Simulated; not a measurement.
# Ti2CO2 MXene bilayer (AA) in a perpendicular field

What dipole does a perpendicular field induce in the Ti2CO2 MXene bilayer (AA), and does the gap follow? A positive field points along +c.

Main program and level: unnamed code; plane-wave DFT, PBE-D3(BJ), built-in PAW.

### Step 1. Set-up

The cell holds 10 atoms: 4 O, 4 Ti and 2 C. Cell: a = 3.100 Å, b = 3.100 Å, c = 55.386 Å, α = 90.0°, β = 90.0°, γ = 120.0°. Regions: layer 1: Ti2CO2 MXene, 5 atoms (2 O, 2 Ti and 1 C); layer 2: Ti2CO2 MXene, 5 atoms (2 O, 2 Ti and 1 C). Vacuum lies along c.

### Step 2. Relaxing the slab

The starting cell is a guess, so the in-plane lattice and the atoms are relaxed first, with the slab cut off from its images along the normal.

input.yaml

```yaml
crystal:
  lattice:
    - [3.10024, 0.0, 0.0]
    - [-1.55012, 2.6848865978, 0.0]
    - [0.0, 0.0, 55.3861204531]
  atoms:
    - { symbol: O, position: [0.3333333333, 0.6666666667, 0.3899894021] }
    - { symbol: Ti, position: [0.6666666667, 0.3333333333, 0.4098185217], spin: 1.0 }
    - { symbol: C, position: [0.0, 0.0, 0.431904779] }
    - { symbol: Ti, position: [0.3333333333, 0.6666666667, 0.4539910363], spin: 1.0 }
    - { symbol: O, position: [0.6666666667, 0.3333333333, 0.4738201559] }
    - { symbol: O, position: [0.3333333333, 0.6666666667, 0.5261798441] }
    - { symbol: Ti, position: [0.6666666667, 0.3333333333, 0.5460089637], spin: -1.0 }
    - { symbol: C, position: [0.0, 0.0, 0.568095221] }
    - { symbol: Ti, position: [0.3333333333, 0.6666666667, 0.5901814783], spin: -1.0 }
    - { symbol: O, position: [0.6666666667, 0.3333333333, 0.6100105979] }
  periodic: [true, true, false]
magnetization:
  spin_polarized: true
kpoints:
  mp_grid: { grid: [12, 12, 1] }
hamiltonian:
  xc: pbe
  dispersion: d3bj
scf:
  occupations: { method: fermi_dirac, width: 0.05 }
  convergence: { dr2_threshold: 1.0e-09 }
relax:
  f_tol: 0.004
  max_steps: 90
  cell: {}
output:
  write_potential: true
  write_density: true
  volumetric_format: npy
```

On the command line:

```console
$ dft run input.yaml --threads 4 --pin off --max-ram 6144MiB --backend cpu --events-out ev --progress --plain --runs-dir out
```

Numbers of over 12 decimals in the logs are rounded to 6 here.

What it wrote:

```text
Warning: relax.cell: scf.convergence.dr2_threshold = 1e-9 eV is looser than the 2.03159561578e-10 eV advised for a relaxation that steers and ends on the stress (1e-10 eV for each atom of the cell: 10, times the square of relax.cell.stress_2d_tol = 0.05 N/m over 22.2 Å (the atoms' height at the walk's start and 5 Å past either face), 2.254e-2 GPa, over a crystal's default 0.05). What an SCF threshold leaves in a stress goes as its square root, and in the free energy as the threshold itself, and one threshold admits the most on a small cell: [figures from the program's tests cut] Set scf.convergence.dr2_threshold to 2.03159561578e-10 eV or tighter. [rest of the remark cut]
Engine: dft, x86_64-unknown-linux-gnu
Pseudopotentials: kind: paw
Pseudopotential: O, paw, valence charge 6, recommended cutoff 420 eV (normal), O.paw
Pseudopotential: Ti, paw, valence charge 12, recommended cutoff 420 eV (normal), Ti.paw
Pseudopotential: C, paw, valence charge 4, recommended cutoff 420 eV (normal), C.paw
Functional definition: PBE
  parameter kappa = 0.804
  parameter beta = 0.066725
  exchange = pbe_x(kappa = kappa, mu = beta*pi^2/3)
  correlation = pbe_c(beta = beta)
Crystal: 10 atoms, lattice volume = 461.023 Å³
Basis set: ecut = 420 eV, 8945 PW (Γ), exchange–correlation on 48×48×750 points (8 copies of the dense FFT grid, shifted against one another)
Bands: 52, of which v1, the nominal top of the filled ones, is band 40 counted from 1 (39 counted from 0)
Symmetry: 6 space group operations
Space group: P3m1 (ITA 156), of the structure as read, at distance tolerance 7.7e-5 Å
Magnetic group: BNS 164.87 (UNI 1317), of the structure as read, at distance tolerance 7.7e-5 Å
k-points: 19 of 144 (time reversal used)
Non-local potential: O, projectors of the file, l = 0: 2, l = 1: 2, l = 2: 1
Non-local potential: Ti, projectors of the file, l = 0: 3, l = 1: 2, l = 2: 3, l = 3: 1
Non-local potential: C, projectors of the file, l = 0: 2, l = 1: 2, l = 2: 1
PAW form: soft (Blöchl's): semilocal exchange-correlation on the pseudo side does not see the compensation charge
PAW one-centre angular grid: O, 110 points (default); XC on 64 Gauss nodes
PAW one-centre angular grid: Ti, 590 points (default); XC on 64 Gauss nodes
PAW one-centre angular grid: C, 110 points (default); XC on 64 Gauss nodes
Initial density: superposition of atomic densities (neutral atoms: chi_scale 0, normalization atom)
Starting moments: Σ|m| = 4 μB on 4 of 10 sites
Starting magnetic order: antiferromagnet; an inversion exchanges its spin sublattices: spin-degenerate at every k-point
Initial wavefunctions: pseudopotential atomic-orbital guess
Functional: x = pbe(κ = 0.804, μ = 0.219515), c = pbe(β = 0.066725)
SCF iter   1: F=—  HF=-12792.457206 eV  |F-HF|=—  |Δ(HF+E_count)|=         —  Δρ=5.20e-2 (↑5.20e-2 ↓5.20e-2)  dr2=5.42e1  dr2_m=1.57e0  M=0.000 μB ∫|m|=1.137 μB  β_m=0.30  ethr=3.10e-3  ⟨swp⟩=9.7  Hψ=10565  notcnv=0  defer=17
Mixer restart at iter 1: flushing history
preconditioner: auto → Resta (q_TF=auto, 2.038 Å⁻¹)  ε∞=2.5  [insulator: Δε(μ)=1.434 eV  Ē_g=9.761 eV  σ=0.050 eV  W_gap=1.00  n_scr=34 (ndim 8)  ℏωp=12.0 eV  f_vac=0.723  D(μ)=0.00/eV (n_scr^D=0)  ε∞_Penn≈2.5  vacuum switching on, ρ_ref=6.9e-3 e/Å³]
spin=Collinear: Resta preconditioning applied to the charge; magnetization (m = ρ↑ − ρ↓) channel mixes plain (no charge-response kernel on spin).
SCF iter   2: F=—  HF=-12780.844157 eV  |F-HF|=—  |Δ(HF+E_count)|=    1.16e1  Δρ=1.78e-2 (↑1.78e-2 ↓1.78e-2)  dr2=3.00e0  dr2_m=7.30e-1  M=-0.000 μB ∫|m|=1.130 μB  β_m=0.33  ethr=3.10e-3  ⟨swp⟩=5.6  Hψ=6176  notcnv=0  defer=200
SCF iter   3: F=—  HF=-12780.618975 eV  |F-HF|=—  |Δ(HF+E_count)|=   2.25e-1  Δρ=1.15e-2 (↑1.15e-2 ↓1.15e-2)  dr2=6.02e-1  dr2_m=3.24e-1  M=0.000 μB ∫|m|=0.887 μB  β_m=0.46  ethr=3.10e-3  ⟨swp⟩=2.9  Hψ=3505  notcnv=0  defer=184
SCF iter   4: F=—  HF=-12781.342429 eV  |F-HF|=—  |Δ(HF+E_count)|=   7.23e-1  Δρ=6.88e-3 (↑6.86e-3 ↓6.88e-3)  dr2=4.83e-1  dr2_m=9.55e-2  M=-0.000 μB ∫|m|=0.708 μB  β_m=0.58  ethr=7.52e-4  ⟨swp⟩=4.9  Hψ=4216  notcnv=0  defer=157
SCF iter   5: F=—  HF=-12781.664729 eV  |F-HF|=—  |Δ(HF+E_count)|=   3.22e-1  Δρ=1.99e-3 (↑1.99e-3 ↓1.95e-3)  dr2=1.10e-1  dr2_m=8.08e-3  M=0.002 μB ∫|m|=0.314 μB  β_m=0.62  ethr=6.04e-4  ⟨swp⟩=4.1  Hψ=3906  notcnv=0  defer=156
SCF iter   6: F=—  HF=-12781.675426 eV  |F-HF|=—  |Δ(HF+E_count)|=         —  Δρ=1.83e-3 (↑1.81e-3 ↓1.83e-3)  dr2=1.10e-1  dr2_m=7.46e-3  M=-0.001 μB ∫|m|=0.219 μB  β_m=0.62  ethr=1.37e-4  ⟨swp⟩=4.1  Hψ=3847  notcnv=0  defer=160
SCF iter   7: F=—  HF=-12781.675996 eV  |F-HF|=—  |Δ(HF+E_count)|=   5.70e-4  Δρ=8.46e-4 (↑8.46e-4 ↓8.32e-4)  dr2=2.14e-2  dr2_m=9.04e-4  M=0.000 μB ∫|m|=0.082 μB  β_m=0.57  ethr=1.37e-4  ⟨swp⟩=4.1  Hψ=3744  notcnv=0  defer=159
SCF iter   8: F=—  HF=-12781.677212 eV  |F-HF|=—  |Δ(HF+E_count)|=   1.22e-3  Δρ=7.15e-4 (↑7.15e-4 ↓7.11e-4)  dr2=4.39e-2  dr2_m=5.65e-4  M=-0.001 μB ∫|m|=0.065 μB  β_m=0.42  ethr=2.68e-5  ⟨swp⟩=3.3  Hψ=3620  notcnv=0  defer=161
SCF iter   9: F=—  HF=-12781.675143 eV  |F-HF|=—  |Δ(HF+E_count)|=   2.07e-3  Δρ=4.08e-4 (↑4.08e-4 ↓3.84e-4)  dr2=6.67e-3  dr2_m=3.58e-4  M=-0.000 μB ∫|m|=0.055 μB  β_m=0.47  ethr=2.68e-5  ⟨swp⟩=2.3  Hψ=2488  notcnv=0  defer=158
SCF iter  10: F=—  HF=-12781.675061 eV  |F-HF|=—  |Δ(HF+E_count)|=   8.15e-5  Δρ=1.55e-4 (↑9.75e-5 ↓1.55e-4)  dr2=1.06e-4  dr2_m=4.38e-5  M=-0.000 μB ∫|m|=0.021 μB  β_m=0.58  ethr=8.34e-6  ⟨swp⟩=2.5  Hψ=2979  notcnv=0  defer=158
SCF iter  11: F=—  HF=-12781.675150 eV  |F-HF|=—  |Δ(HF+E_count)|=   8.85e-5  Δρ=1.32e-4 (↑1.32e-4 ↓7.17e-5)  dr2=2.51e-4  dr2_m=9.94e-6  M=0.000 μB ∫|m|=0.008 μB  β_m=0.58  ethr=1.32e-7  ⟨swp⟩=3.4  Hψ=4473  notcnv=0  defer=158
SCF iter  12: F=—  HF=-12781.675143 eV  |F-HF|=—  |Δ(HF+E_count)|=   6.55e-6  Δρ=7.28e-5 (↑4.02e-5 ↓7.28e-5)  dr2=9.64e-5  dr2_m=5.52e-6  M=-0.000 μB ∫|m|=0.006 μB  β_m=0.52  ethr=1.32e-7  ⟨swp⟩=2.9  Hψ=3378  notcnv=0  defer=158
SCF iter  13: F=—  HF=-12781.675163 eV  |F-HF|=—  |Δ(HF+E_count)|=   2.04e-5  Δρ=3.64e-5 (↑2.72e-5 ↓3.64e-5)  dr2=2.78e-5  dr2_m=1.21e-6  M=-0.000 μB ∫|m|=0.003 μB  β_m=0.50  ethr=1.20e-7  ⟨swp⟩=2.6  Hψ=2739  notcnv=0  defer=158
SCF iter  14: F=—  HF=-12781.675164 eV  |F-HF|=—  |Δ(HF+E_count)|=   1.00e-6  Δρ=1.12e-5 (↑9.41e-6 ↓1.12e-5)  dr2=1.75e-6  dr2_m=8.94e-8  M=-0.000 μB ∫|m|=0.001 μB  β_m=0.48  ethr=3.48e-8  ⟨swp⟩=2.6  Hψ=3020  notcnv=0  defer=158
[...]
iter 1 solved again at ethr=3.81e-7 eV; its pass at ethr=3.10e-3 eV (dr2=3.05e-4 eV) is discarded
SCF iter   1: F=—  HF=-12783.458350 eV  |F-HF|=—  |Δ(HF+E_count)|=         —  Δρ=2.51e-6 (↑2.51e-6 ↓2.51e-6)  dr2=1.91e-8  dr2_m=2.82e-12  M=0.000 μB ∫|m|=0.000 μB  β_m=0.65  ethr=3.81e-7  ⟨swp⟩=5.9  Hψ=19910  notcnv=0
eigensolver tolerance schedule: the retry pair's looser diagonalisation over-reported the residual by 15954.49 of it (diagonalisation noise at an unbounded share of the residual, at the tolerance the schedule requests for it); recorded, not acted on — ethr = c·dr2/N_el stays at c = 1.0e-1
preconditioner: auto → Resta (q_TF=auto, 2.057 Å⁻¹)  ε∞=2.9  [insulator: Δε(μ)=0.192 eV  Ē_g=8.887 eV  σ=0.050 eV  W_gap=0.74  n_scr=36 (ndim 8)  ℏωp=12.3 eV  f_vac=0.746  D(μ)=0.29/eV (n_scr^D=6)  ε∞_Penn≈2.9  vacuum switching on, ρ_ref=5.7e-3 e/Å³]
spin=Collinear: Resta preconditioning applied to the charge; magnetization (m = ρ↑ − ρ↓) channel mixes plain (no charge-response kernel on spin).
SCF iter   2: F=—  HF=-12783.458310 eV  |F-HF|=—  |Δ(HF+E_count)|=   3.99e-5  Δρ=1.24e-6 (↑1.24e-6 ↓1.24e-6)  dr2=1.84e-8  dr2_m=9.22e-13  M=0.000 μB ∫|m|=0.000 μB  β_m=0.48  ethr=2.39e-11  ⟨swp⟩=6.6  Hψ=8322  notcnv=0
SCF iter   3: F=—  HF=-12783.458310 eV  |F-HF|=—  |Δ(HF+E_count)|=   1.37e-9  Δρ=7.08e-7 (↑7.08e-7 ↓7.08e-7)  dr2=3.60e-9  dr2_m=5.73e-13  M=0.000 μB ∫|m|=0.000 μB  β_m=0.53  ethr=2.29e-11  ⟨swp⟩=2.7  Hψ=2904  notcnv=0
SCF iter   4: F=—  HF=-12783.458310 eV  |F-HF|=—  |Δ(HF+E_count)|=   1.81e-9  Δρ=3.62e-7 (↑3.61e-7 ↓3.62e-7)  dr2=2.44e-9  dr2_m=2.21e-13  M=0.000 μB ∫|m|=0.000 μB  β_m=0.48  ethr=4.50e-12  ⟨swp⟩=3.5  Hψ=4272  notcnv=0
SCF iter   5: F=—  HF=-12783.458310 eV  |F-HF|=—  |Δ(HF+E_count)|=  5.78e-10  Δρ=1.84e-7 (↑1.84e-7 ↓1.83e-7)  dr2=8.93e-10  dr2_m=1.05e-13  M=0.000 μB ∫|m|=0.000 μB  β_m=0.52  ethr=3.05e-12  ⟨swp⟩=2.2  Hψ=2626  notcnv=0
SCF iter   6: F=-12783.458310 eV  HF=-12783.458310 eV  |F-HF|=6.29e-10  |Δ(HF+E_count)|=  1.40e-10  Δρ=1.47e-7 (↑1.46e-7 ↓1.47e-7)  dr2=8.16e-10  dr2_m=5.26e-14  M=0.000 μB ∫|m|=0.000 μB  ethr=1.12e-12  ⟨swp⟩=12.1  Hψ=15022  notcnv=0
the starting moments were not kept: the SCF closed with an absolute magnetisation of 5.6e-7 μB, where they sum to 4 μB in size (4 sites). That is at most 0.1 of that sum. Measured as dr2_m measures the in/out step, that magnetisation stands 2.6e-14 eV from none, at or under the dr2_threshold of 1.0e-9 eV: it is no larger than a step whose dr2_m would equal this threshold.
SCF 12 converged in 6 iterations: F = -12783.458310 eV  dr2 = 8.16e-10
relax step  12: F+E_penalty+E_count = -12783.45830989 eV  Δ(F+E_penalty+E_count) = +4.829e-4 eV  max|allowed force component| = 1.921e-3 eV/Å  Δτ_max = 0.0000 Å  P = -0.006 N/m  Ω = 435.135 Å³  fix = [c, alpha, beta]  reactions: c -0.000 N/m  stress off target by 5.88e-3 N/m on what of the cell is left free  SCF on the basis re-selected at this cell (its energy is not comparable with the rows above)  (6 SCF iters)
basis re-selected at this cell: Δ(F+E_penalty+E_count) = +4.829e-4 eV, ΔP = -0.007 N/m vs the last step (what re-selecting the basis moved, of the pressure what is left beyond the Pulay correction that the steps carried, after the strain that the cell walked since its last selection, with what the two solves' SCF thresholds leave and, on support functions, any second-order correction that the steps lacked; it is no m [...]
WARN: The output density's exchange-correlation potential varies sharply where the density is thin. Do not read a vacuum level from v_tot or v_xc, or from such a field of the output density. On a cell that repeats whose density bears no net charge and no dipole along the vacuum's axis use v_es (v_loc + v_h of the components); under efield.dipole_correction with no amplitude use v_es + v_field, which holds any externa [...]
SCF converged after 6 iterations
Magnetization: 0.0000 μB (40.0000 up, 40.0000 down)
Absolute magnetization: 0.0000 μB (∫|ρ↑−ρ↓|, with the PAW one-centre terms)
Spin contamination: 0.0000 ħ² per cell (⟨S²⟩ above its minimum at these occupations)
Per-site moments (μB) at R_I (Å): [(-3.332386507702796e-8, 0.810234), (4.0322667840664047e-8, 0.810234), (-7.254733138356319e-8, 0.895716), (3.5098417182959816e-8, 0.808233), (-2.712011301024388e-8, 0.808233), (2.4511141394412847e-8, 0.808233), (-3.7536882534698736e-8, 0.808233), (8.232552347859386e-8, 0.895716), (-4.434709677212537e-8, 0.810234), (3.677044249565788e-8, 0.810234)]
Free energy (F): -12783.458310 eV
Harris-Foulkes:  -12783.458310 eV  (|F-HF|=6.29e-10)
Internal energy: -12783.455579 eV  (E = F + TS)
E sigma→0 (E₀):  -12783.456944 eV
Entropy (-TS):   -0.002731 eV (-0.273 meV/atom)
Fermi energy:    -5.758297 eV
--- Per-component energies (eV) ---
  E_band       = -2074.442419
  E_kinetic    = 1973.123719
  E_local      = -703490.941216  (includes V_loc(G=0)·N_el)
  E_nonlocal   = 261.283876
  E_hartree    = 350500.553706
  E_xc         = -787.921692
  E_vxc        = -992.630111  (∫ρ·V_xc dr)
  E_paw        = -5012.487667  (= ΣΔE_a)
  E_vpaw       = -826.398542  (= ΣTr[D̂ρ^β])
  E_aug_tail   = 0.010498  (compensation charges beyond the density's cutoff)
  E_ewald      = 343775.607883
  E_disp       = -2.684685  (pairwise vdW)
  E_smearing   = -0.002731  (= −TS)
  E_closure    = 0.000000  (closes the sum)
  Σ components = -12783.458310   (vs F -12783.458310, Δ=0.00e0)
--- Forces (eV/Å), atoms counted from 1 ---
  atom   1  O      0.00000000     0.00000000     0.00192163
  atom   2  Ti     0.00000000     0.00000000    -0.00084156
  atom   3  C      0.00000000    -0.00000000     0.00098251
  atom   4  Ti     0.00000000    -0.00000000    -0.00144792
  atom   5  O      0.00000000    -0.00000000    -0.00095504
  atom   6  O     -0.00000000     0.00000000     0.00095216
  atom   7  Ti     0.00000000     0.00000000     0.00140406
  atom   8  C      0.00000000     0.00000000    -0.00094858
  atom   9  Ti     0.00000000    -0.00000000     0.00083614
  atom  10  O     -0.00000000    -0.00000000    -0.00189395
  max |Σ_I F_I| component: 9.46e-6 eV/Å
--- 2D stress c σ (N/m, compression-positive) ---
       -0.005881      -0.000000      -0.000000
        0.000000      -0.005881      -0.000000
       -0.000000      -0.000000      -0.000000
  P = ½ c Tr σ = -0.0059 N/m
--- Band table (eV; the first three rows and the last of 38) ---
  k-point 0 ↑: bands = [... 36 lower, -5.8573, -5.8573, -5.8383, -5.8383, -5.1890, -5.1890, -5.1787, -5.1787, ... 8 higher]
  k-point 1 ↑: bands = [... 36 lower, -6.6020, -6.5674, -6.3315, -6.3071, -5.0108, -4.9689, -4.7394, -4.7119, ... 8 higher]
  k-point 2 ↑: bands = [... 36 lower, -6.9011, -6.8793, -6.8784, -6.7985, -5.1815, -5.0960, -4.4921, -4.4676, ... 8 higher]
  k-point 18 ↓: bands = [... 36 lower, -8.7645, -8.7645, -8.6325, -8.6325, -4.6648, -4.6598, -4.2254, -4.2254, ... 8 higher]
  the weakly bound empty levels are not read free of the cell's end (no_gap_told)
--- Relaxed structure (10 steps of the walk, 10 accepted, 2 SCFs on fresh bases) ---
  F+E_penalty+E_count = -12783.45830989 eV   max|allowed force component| = 1.921e-3 eV/Å   (the final SCF, on the basis selected at the relaxed cell)
  cell:  # Å, volume = 435.1349 Å³
    - [3.011939, 0, 0]
    - [-1.505969, 2.608416, 0]
    - [0, 0, 55.3861204531]
  atoms:
    - { symbol: O, position: [0.333333, 0.666667, 0.398246] }
    - { symbol: Ti, position: [0.666667, 0.333333, 0.414737] }
    - { symbol: C, position: [1.2518980722493903e-17, 0, 0.438217] }
    - { symbol: Ti, position: [0.333333, 0.666667, 0.461715] }
    - { symbol: O, position: [0.666667, 0.333333, 0.478016] }
    - { symbol: O, position: [0.333333, 0.666667, 0.521984] }
    - { symbol: Ti, position: [0.666667, 0.333333, 0.538285] }
    - { symbol: C, position: [-1.2518988866653349e-17, 0, 0.561783] }
    - { symbol: Ti, position: [0.333333, 0.666667, 0.585263] }
    - { symbol: O, position: [0.666667, 0.333333, 0.601754] }
```

Run time: 3.7 min. Hardware: 4 threads of Intel Xeon Platinum 8559C (Emerald Rapids), shared host; peak memory 1.6 GiB; 14 min of CPU time.

Relaxation path:

| step | energy less that of the first step (eV) | largest force component (eV/Å) | volume (Å³) |
| --- | --- | --- | --- |
| 1 | 0.0000 | 3.6453 | 461.02 |
| 2 | -1.6058 | 0.8945 | 434.23 |
| 3 | -1.7115 | 0.5862 | 439.19 |
| 4 | -1.7811 | 0.0554 | 435.12 |
| 5 | -1.7920 | 0.1757 | 434.25 |
| 6 | -1.7966 | 0.0197 | 435.54 |
| 7 | -1.7971 | 0.0671 | 435.57 |
| 8 | -1.7973 | 0.0026 | 435.77 |
| 9 | -1.7974 | 0.0004 | 435.67 |
| 10* | -1.7831 | 0.0012 | 435.67 |
| 11 | -1.7836 | 0.0019 | 435.13 |
| 12* | -1.7831 | 0.0019 | 435.13 |

Relaxation steps marked * repeat the geometry before them on a plane-wave basis chosen anew for their cell, so energy and pressure can jump there.

Forces are held to the 6 operations that the run works with; a distortion that breaks them can't arise in this run.

| cell as run | before | after | change |
| --- | --- | --- | --- |
| a (Å) | 3.100 | 3.012 | -2.8 % |
| b (Å) | 3.100 | 3.012 | -2.8 % |

The atoms that moved most (Å, along periodic axes as changes of fractional coordinates times the final cell, across vacuum about the mean position):

| atom | dx | dy | dz | length |
| --- | --- | --- | --- | --- |
| O10 | 0.000 | 0.000 | -0.457 | 0.457 |
| O1 | 0.000 | 0.000 | 0.457 | 0.457 |
| Ti4 | 0.000 | 0.000 | 0.428 | 0.428 |
| Ti7 | 0.000 | 0.000 | -0.428 | 0.428 |
| C8 | 0.000 | 0.000 | -0.350 | 0.350 |
| C3 | 0.000 | 0.000 | 0.350 | 0.350 |
| Ti9 | 0.000 | 0.000 | -0.272 | 0.272 |
| Ti2 | 0.000 | 0.000 | 0.272 | 0.272 |

Numbers from this step:

| Property | Result |
| --- | --- |
| energy at zero smearing | -12783.4569 eV |

The lattice constant a goes from 3.100 to 3.012 Å.

(Continued in part 2 of 3.)

[Logs are printed without paths, hosts, clocks, repeated set-up lines and the standing remarks that a program may print on its own settings, such as how far it seeks lower states.]

[Hosts, paths, dates, database ids (printed as entryN), source tags and the programs' standing remarks are cut or masked in the printed files.]

[Maps of the electrostatic potential energy from the program leave out the sawtooth potential of an applied field or a dipole correction, so their vacuum need not be flat; planar profiles and work functions include it.]
